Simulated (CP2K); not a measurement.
# Core excitations of tetrachloroethylene, part 2 of 2

Where do the core excitations of tetrachloroethylene lie (C K edge), and which settings decide that?

CP2K 2026.2; core excitations of tetrachloroethylene by linear-response TDDFT with core-valence separation.

So far. Step 4 (GW2X correction, C K edge): Against PBEh(45%) in aug-pc-1, the leading line moves by +4.21 eV, to 287.60 eV. Step 5 (Another functional, C K edge): Against PBEh(45%) in aug-pc-1, the leading line moves by -12.43 eV, to 270.96 eV; the strength of C2's goes from 0.0574 to 0.0349. The next line of C2 over the strength cut lies 0.32 eV higher, against 1.38.

## 6. Another basis, C K edge

Level of this step: core excitations by linear-response TDDFT with core-valence separation, all-electron GAPW, PBEh(45%) (CP2K).

Changed: basis from aug-pc-1 to pc-1.

Input file run.inp:

```
&GLOBAL
  PROJECT mol
  RUN_TYPE ENERGY
  PRINT_LEVEL LOW
  PREFERRED_DIAG_LIBRARY SCALAPACK
&END GLOBAL
&FORCE_EVAL
  &DFT
    BASIS_SET_FILE_NAME EMSL_BASIS_SETS
    POTENTIAL_FILE_NAME POTENTIAL
    AUTO_BASIS RI_XAS MEDIUM
    CHARGE 0
    &MGRID
      CUTOFF 300
      REL_CUTOFF 50
      NGRIDS 5
    &END MGRID
    &QS
      METHOD GAPW
    &END QS
    &POISSON
      PERIODIC NONE
      PSOLVER WAVELET
    &END POISSON
    &SCF
      SCF_GUESS ATOMIC
      EPS_SCF 1.0E-07
      MAX_SCF 60
    &END SCF
    &XC
      &XC_FUNCTIONAL
        &HYB_GGA_XC_PBEH
          _BETA 0.45
        &END HYB_GGA_XC_PBEH
      &END XC_FUNCTIONAL
      &HF
        FRACTION 0.45
        &MEMORY
          MAX_MEMORY 3000
        &END MEMORY
      &END HF
    &END XC
    &XAS_TDP
      &DONOR_STATES
        DEFINE_EXCITED BY_INDEX
        ATOM_LIST 2
        STATE_TYPES 1s
        N_SEARCH 22
        LOCALIZE
      &END DONOR_STATES
      TAMM_DANCOFF T
      N_EXCITED 30
      GRID C 150 200
      &KERNEL
        RI_REGION 3
        &XC_FUNCTIONAL
          &HYB_GGA_XC_PBEH
            _BETA 0.45
          &END HYB_GGA_XC_PBEH
        &END XC_FUNCTIONAL
        &EXACT_EXCHANGE
          FRACTION 0.45
        &END EXACT_EXCHANGE
      &END KERNEL
    &END XAS_TDP
    &LOCALIZE
    &END LOCALIZE
  &END DFT
  &SUBSYS
    &CELL
      ABC 12 12 12
      PERIODIC NONE
    &END CELL
    &TOPOLOGY
      &CENTER_COORDINATES
      &END CENTER_COORDINATES
    &END TOPOLOGY
    &COORD
      Cl   -1.963779    0.840535    0.311512
      C    -0.339698    0.558875   -0.178471
      Cl    0.367929    1.790853   -1.147278
      C     0.339698   -0.558875    0.178471
      Cl    1.963779   -0.840535   -0.311512
      Cl   -0.367929   -1.790853    1.147278
    &END COORD
    &KIND Cl
      BASIS_SET pc-1
      POTENTIAL ALL
    &END KIND
    &KIND C
      BASIS_SET pc-1
      POTENTIAL ALL
    &END KIND
  &END SUBSYS
&END FORCE_EVAL
```

On the command line:

```
OMP_NUM_THREADS=2 cp2k.psmp -i run.inp -o run.out
```

Numbers of over 12 decimals in the logs are rounded to 6 here.

Output:

```text
 [... SCF ...]
 Total energy:                                             -1916.356348
 [...]
  # Start of calculations for donor state of type 1s for atom   2 of kind C
    The following localized MO(s) have been associated with the donor state(s)
    based on the overlap with the components of a minimal STO basis:
                                             Spin   MO index     overlap(sum)
                                                1          6          0.99758
    The next best overlap for spin 1 is 0.00000 for MO with index    1
    Mulliken population analysis retricted to the associated MO(s) yields:
                                                  Spin  MO index     charge
                                                     1         6      0.998
    Calculations done:
    First singlet XAS excitation energy (eV):                283.257522
  !===========================================================================!
  !     End of TDDFPT driven X-rays absorption spectroscopy calculations      !
  !===========================================================================!
 ENERGY| Total FORCE_EVAL ( QS ) energy [hartree]          -1916.356348
```

It took 36 s on 2 threads of Arm Neoverse V1, shared host; peak memory 1.2 GiB; 53 s of CPU time.

Against PBEh(45%) in aug-pc-1, the leading line moves by -0.13 eV, to 283.26 eV. The next line of C2 over the strength cut lies 1.46 eV higher, against 1.38.

```tsv
atom	energy (eV)	states	strength, one atom
C2 (bonded to C and 2 Cl), 2 alike	283.26	1	0.0584
	284.72	1	0.0620
	285.14	1	0.0307
	287.53	1	0.0055
```

## 7. Full TDDFT, C K edge

Changed: the Tamm–Dancoff approximation dropped. The orbitals of the earlier run with this functional and basis are copied in, so most of the SCF is skipped.

Input file run.inp:

```
&GLOBAL
  PROJECT mol
  RUN_TYPE ENERGY
  PRINT_LEVEL LOW
  PREFERRED_DIAG_LIBRARY SCALAPACK
&END GLOBAL
&FORCE_EVAL
  &DFT
    BASIS_SET_FILE_NAME EMSL_BASIS_SETS
    POTENTIAL_FILE_NAME POTENTIAL
    AUTO_BASIS RI_XAS MEDIUM
    CHARGE 0
    &MGRID
      CUTOFF 300
      REL_CUTOFF 50
      NGRIDS 5
    &END MGRID
    &QS
      METHOD GAPW
    &END QS
    &POISSON
      PERIODIC NONE
      PSOLVER WAVELET
    &END POISSON
    &SCF
      SCF_GUESS RESTART
      EPS_SCF 1.0E-07
      MAX_SCF 60
    &END SCF
    &XC
      &XC_FUNCTIONAL
        &HYB_GGA_XC_PBEH
          _BETA 0.45
        &END HYB_GGA_XC_PBEH
      &END XC_FUNCTIONAL
      &HF
        FRACTION 0.45
        &MEMORY
          MAX_MEMORY 3000
        &END MEMORY
      &END HF
    &END XC
    &XAS_TDP
      &DONOR_STATES
        DEFINE_EXCITED BY_INDEX
        ATOM_LIST 2
        STATE_TYPES 1s
        N_SEARCH 22
        LOCALIZE
      &END DONOR_STATES
      TAMM_DANCOFF F
      N_EXCITED 30
      GRID C 150 200
      &KERNEL
        RI_REGION 3
        &XC_FUNCTIONAL
          &HYB_GGA_XC_PBEH
            _BETA 0.45
          &END HYB_GGA_XC_PBEH
        &END XC_FUNCTIONAL
        &EXACT_EXCHANGE
          FRACTION 0.45
        &END EXACT_EXCHANGE
      &END KERNEL
    &END XAS_TDP
    &LOCALIZE
    &END LOCALIZE
  &END DFT
  &SUBSYS
    &CELL
      ABC 12 12 12
      PERIODIC NONE
    &END CELL
    &TOPOLOGY
      &CENTER_COORDINATES
      &END CENTER_COORDINATES
    &END TOPOLOGY
    &COORD
      Cl   -1.963779    0.840535    0.311512
      C    -0.339698    0.558875   -0.178471
      Cl    0.367929    1.790853   -1.147278
      C     0.339698   -0.558875    0.178471
      Cl    1.963779   -0.840535   -0.311512
      Cl   -0.367929   -1.790853    1.147278
    &END COORD
    &KIND Cl
      BASIS_SET aug-pc-1
      POTENTIAL ALL
    &END KIND
    &KIND C
      BASIS_SET aug-pc-1
      POTENTIAL ALL
    &END KIND
  &END SUBSYS
&END FORCE_EVAL
```

Output:

```text
 [... SCF ...]
 Total energy:                                             -1916.376040
 [...]
  # Start of calculations for donor state of type 1s for atom   2 of kind C
    The following localized MO(s) have been associated with the donor state(s)
    based on the overlap with the components of a minimal STO basis:
                                             Spin   MO index     overlap(sum)
                                                1          6          0.99256
    The next best overlap for spin 1 is 0.00000 for MO with index    1
    Mulliken population analysis retricted to the associated MO(s) yields:
                                                  Spin  MO index     charge
                                                     1         6      0.992
    Calculations done:
    First singlet XAS excitation energy (eV):                283.394261
  !===========================================================================!
  !     End of TDDFPT driven X-rays absorption spectroscopy calculations      !
  !===========================================================================!
 ENERGY| Total FORCE_EVAL ( QS ) energy [hartree]          -1916.376040
```

Run time: 23 s. Hardware: 2 threads; peak memory 1.5 GiB; 37 s of CPU time.

Against PBEh(45%) in aug-pc-1, the leading lines stay where they were.

## 8. The C K edge level by level

```tsv
level	exact exchange (%)	C2 (eV)
PBE	0	270.96
PBEh(45%)	45	283.39
PBEh(45%) + GW2X	45	287.60
```

Leading lines.

## 9. Results

```json
{
 "C 1s ionisation energy, PBEh(45%) + GW2X": "C2 293.98 eV",
 "C K edge, leading lines, PBEh(45%) + GW2X": "C2 287.60 eV"
}
```

In words: At the C K edge the leading line of C2 moves from 271.0 eV (PBE) to 283.4 eV (PBEh(45%)); with GW2X it lies at 287.6 eV (PBEh(45%)). Runs at the Cl K edge aren't shown: these contracted bases don't describe a second-row 1s level, and GW2X moved it by tens of eV. Lines are vertical, at one geometry, with no vibrational structure. GW2X ionisation energies and lines can be off by 1 to 2 eV either way, and a good line position may hide errors that cancel. These values hold no scalar relativity, about 0.1 eV for C 1s. Rydberg lines, and the discretised continuum above threshold, depend on the basis and the box.

[Banner, clock and machine lines of the logs are left out without a mark of their own.]

[Logs are printed without paths, hosts, clocks, repeated set-up lines and the standing remarks that a program may print on its own settings, such as how far it seeks lower states.]

[Hosts, paths, dates, database ids (printed as entryN), source tags and the programs' standing remarks are cut or masked in the printed files.]
